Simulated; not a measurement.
# As (buckled honeycomb monolayer): band edges against the vacuum level, part 2 of 2

How far do hybrids and GW move each band edge of As (buckled honeycomb monolayer) on an absolute scale?

Density functionals and G0W0, plane waves, PAW, Coulomb interaction cut off across the vacuum. Known limits of the many-body steps: not at the basis limit; coarse mesh for a sheet; no spin-orbit coupling.

So far. Step 4 (PBE0, 6×6×1 mesh): The gap stands +1.32 eV against PBEsol. Step 5 (G0W0@PBEsol, 105 bands, 6×6×1 mesh): The gap on the mesh goes from 1.48 eV to 2.09 eV, a correction of +0.61 eV. Between the two edge states, bare exchange in place of the xc potential would open the gap by 4.84 eV, and correlation takes back 4.24 eV.

## Step 6: G0W0@PBEsol, 269 bands, 6×6×1 mesh

Level of this step: G0W0 on PBEsol, plane waves, PAW; PAW set soft_1.

Bands and screening cutoff are moved together, since each hides the error of the other.

Input file input.yaml:

```yaml
crystal:
  lattice:
    - [3.5443329079, 0.0, 0.0]
    - [-1.7721664539, 3.0694823377, 0.0]
    - [0.0, 0.0, 26.0]
  atoms:
    - { symbol: As, position: [0.3333333333, 0.6666666667, 0.4732851741] }
    - { symbol: As, position: [0.6666666667, 0.3333333333, 0.5267148259] }
  periodic: [true, true, false]
kpoints:
  mp_grid: { grid: [6, 6, 1] }
hamiltonian:
  xc: pbesol
  pseudopotentials: { kind: paw, paw: { folder: soft_1 }, xc_functional: pbe }
scf:
  occupations: { method: fixed }
gw:
  n_empty_bands: 254
  ecut_chi: 54.0
  qp_bands: [v2, c2]
  qp_kpoints: band_edges
  screening: { model: contour_deformation }
```

On the command line:

```console
> dft run input.yaml --threads 4 --pin off --max-ram 17510MiB --backend cpu --events-out ev --progress --plain --runs-dir out
```

Numbers of over 12 decimals in the logs are rounded to 6 here.

The log of the run:

```text
[...]
Crystal: 2 atoms, lattice volume = 282.861 Å³
Basis set: ecut = 420 eV, 5469 PW (Γ)
Bands: 19, of which v1, the nominal top of the filled ones, is band 15 counted from 1 (14 counted from 0)
Symmetry: 12 space group operations
[...]
k-points: 7 of 36
[...]
1    17     -1.0813    -9.0193    -3.8422   -13.6021  0.7136    -0.3254    -0.3408  root
[...]
6    14     -7.4492   -15.8656     2.0778   -13.4089  0.6917    -7.8364    -7.8280  root
     6    15     -7.4492   -15.8656     2.0778   -13.4089  0.6917    -7.8364    -7.8280  root
     6    16     -3.5032    -7.5574    -3.1626   -11.2726  0.7381    -2.9414    -2.9507  root
     6    17     -0.7321    -7.6822    -4.0074   -12.3188  0.7085    -0.0976    -0.1028  root
[key lines of the parts left out:]
SCF converged after 7 iterations
Free energy (F): -9625.833385 eV
Fermi energy:    -5.283550 eV
```

Wall time 45 s (4 threads of Arm Neoverse V1, shared host); peak memory 1.3 GiB; 2.9 min of CPU time.

Numbers from this step:

```
bands summed                                 : 269
plane waves in the screening matrix          : 259
G0W0 gap on the mesh                         : 2.247 eV
k of the valence top                         : 0, 0, 0
k of the conduction bottom                   : 0, 0.3333, 0
starting gap on the mesh                     : 1.480 eV
least direct G0W0 gap on the computed points : 3.127 eV
```

Against the run with 6×6×1 mesh, 90 empty bands, screening to 27 eV, PAW set soft_1 files, the gap moves by +0.16 eV.

## Step 7: G0W0@PBEsol, 563 bands, 6×6×1 mesh

Changes to input.yaml since step 6:

```diff
@@ -16,5 +16,6 @@
   occupations: { method: fixed }
+  convergence: { dr2_threshold: 1.0e-10 }
 gw:
-  n_empty_bands: 254
-  ecut_chi: 54.0
+  n_empty_bands: 548
+  ecut_chi: 90.0
   qp_bands: [v2, c2]
```

The log of the run:

```text
[...]
Crystal: 2 atoms, lattice volume = 282.861 Å³
Basis set: ecut = 420 eV, 5469 PW (Γ)
Bands: 19, of which v1, the nominal top of the filled ones, is band 15 counted from 1 (14 counted from 0)
Symmetry: 12 space group operations
[...]
k-points: 7 of 36
[...]
1    17     -1.0813    -9.0194    -4.0519   -13.6022  0.7110    -0.5477    -0.5504  root
[...]
6    14     -7.4492   -15.8656     1.8686   -13.4090  0.6878    -8.0589    -8.0372  root
     6    15     -7.4492   -15.8656     1.8686   -13.4090  0.6878    -8.0589    -8.0372  root
     6    16     -3.5033    -7.5574    -3.2972   -11.2726  0.7376    -3.0803    -3.0853  root
     6    17     -0.7321    -7.6822    -4.1788   -12.3189  0.6983    -0.2826    -0.2743  root
[key lines of the parts left out:]
SCF converged after 8 iterations
Free energy (F): -9625.833385 eV
Fermi energy:    -5.283630 eV
```

Elapsed: 3.6 min, on 4 threads; peak memory 3.1 GiB; 14 min of CPU time.

This step gave:

```yaml
bands_summed: 563
plane_waves_in_the_screening_matrix: 551
g0w0_gap_on_the_mesh: 2.397 eV
k_of_the_valence_top: 0, 0, 0
k_of_the_conduction_bottom: 0, 0.3333, 0
starting_gap_on_the_mesh: 1.480 eV
least_direct_g0w0_gap_on_the_computed_points: 3.221 eV
```

Against the run with 6×6×1 mesh, 254 empty bands, screening to 54 eV, PAW set soft_1 files, the gap moves by +0.15 eV.

## Step 8: G0W0@PBEsol, 1022 bands, 6×6×1 mesh

Changes to input.yaml since step 7:

```diff
@@ -16,6 +16,5 @@
   occupations: { method: fixed }
-  convergence: { dr2_threshold: 1.0e-10 }
 gw:
-  n_empty_bands: 548
-  ecut_chi: 90.0
+  n_empty_bands: 1007
+  ecut_chi: 135.0
   qp_bands: [v2, c2]
```

The log of the run:

```text
[...]
Crystal: 2 atoms, lattice volume = 282.861 Å³
Basis set: ecut = 420 eV, 5469 PW (Γ)
Bands: 19, of which v1, the nominal top of the filled ones, is band 15 counted from 1 (14 counted from 0)
Symmetry: 12 space group operations
[...]
k-points: 7 of 36
[...]
1    17     -1.0813    -9.0193    -4.1877   -13.6021  0.7113    -0.6837    -0.6862  root
[...]
6    14     -7.4492   -15.8656     1.7558   -13.4089  0.6880    -8.1791    -8.1500  root
     6    15     -7.4492   -15.8656     1.7558   -13.4089  0.6880    -8.1791    -8.1500  root
     6    16     -3.5032    -7.5574    -3.3822   -11.2726  0.7374    -3.1672    -3.1703  root
     6    17     -0.7321    -7.6822    -4.2908   -12.3188  0.6988    -0.3903    -0.3863  root
[key lines of the parts left out:]
SCF converged after 7 iterations
Free energy (F): -9625.833385 eV
Fermi energy:    -5.283550 eV
```

It took 17 min on 4 threads; peak memory 7.2 GiB.

Numbers from this step:

| Quantity | Value |
| --- | --- |
| bands summed | 1022 |
| plane waves in the screening matrix | 1027 |
| G0W0 gap on the mesh | 2.451 eV |
| k of the valence top | 0, 0, 0 |
| k of the conduction bottom | 0, 0.3333, 0 |
| starting gap on the mesh | 1.480 eV |
| least direct G0W0 gap on the computed points | 3.227 eV |

Against the run with 6×6×1 mesh, 548 empty bands, screening to 90 eV, PAW set soft_1 files, the gap moves by +0.05 eV.

## Step 9: Edges on one scale

Energies in eV below the vacuum level of the top face. Times are wall times on 4 threads of Arm Neoverse V1, shared host, good to a factor of about two.

```csv
level,mesh,ionisation potential,electron affinity,difference,time
PBEsol,6×6×1,5.28,3.81,1.48,2.1 s
HSE06,6×6×1,5.67,3.53,2.15,42 s
PBE0,6×6×1,6.00,3.20,2.80,41 s
"G0W0@PBEsol, 105 bands",6×6×1,5.10,3.01,2.09,13 s
"G0W0@PBEsol, 269 bands",6×6×1,5.48,3.23,2.25,45 s
"G0W0@PBEsol, 563 bands",6×6×1,5.78,3.39,2.40,3.6 min
"G0W0@PBEsol, 1022 bands",6×6×1,5.93,3.48,2.45,17 min
```

## Step 10: Outcome

| Quantity | Value |
| --- | --- |
| PBEsol | IP 5.28 eV, EA 3.81 eV |
| HSE06 | IP 5.67 eV, EA 3.53 eV |
| PBE0 | IP 6.00 eV, EA 3.20 eV |
| G0W0@PBEsol, 1022 bands (short of the band limit) | IP 5.93 eV, EA 3.48 eV |
| estimated G0W0 limit | IP 6.12 eV, EA 3.60 eV |
| known limits | not at the basis limit; coarse mesh for a sheet; no spin-orbit coupling |

In words: From 105 to 1022 bands the ionisation potential grows by +0.83 eV while the gap changes by +0.36 eV. A line in one over the bands estimates limits of 6.12 eV and 3.60 eV; the pair below gives 6.06 eV for the first, so the estimate is still climbing and is likely low. Against PBEsol, G0W0 at that limit moves the valence edge by −0.84 eV and the conduction edge by +0.20 eV. Absolute G0W0 levels, the valence edge above all, usually converge more slowly with bands than the gap, and all values hold for this one mesh. The mesh in the plane is coarse for a sheet; gap and any exciton binding can still move on denser ones. The many-body steps are scalar-relativistic: spin-orbit coupling is not in them.

[Paths, hosts, dates, memory and timing lines, banners, echoed tables and standing remarks are left out of the program output.]

[Logs are printed without paths, hosts, clocks, repeated set-up lines and the standing remarks that a program may print on its own settings, such as how far it seeks lower states.]

[Runs of the session that timed out or met a known fault of the program may be left out.]

[Cells called generated may have been cut or substituted from an entry of the Crystallography Open Database or the Materials Project.]

[Hosts, paths, dates, database ids (printed as entryN), source tags and the programs' standing remarks are cut or masked in the printed files.]
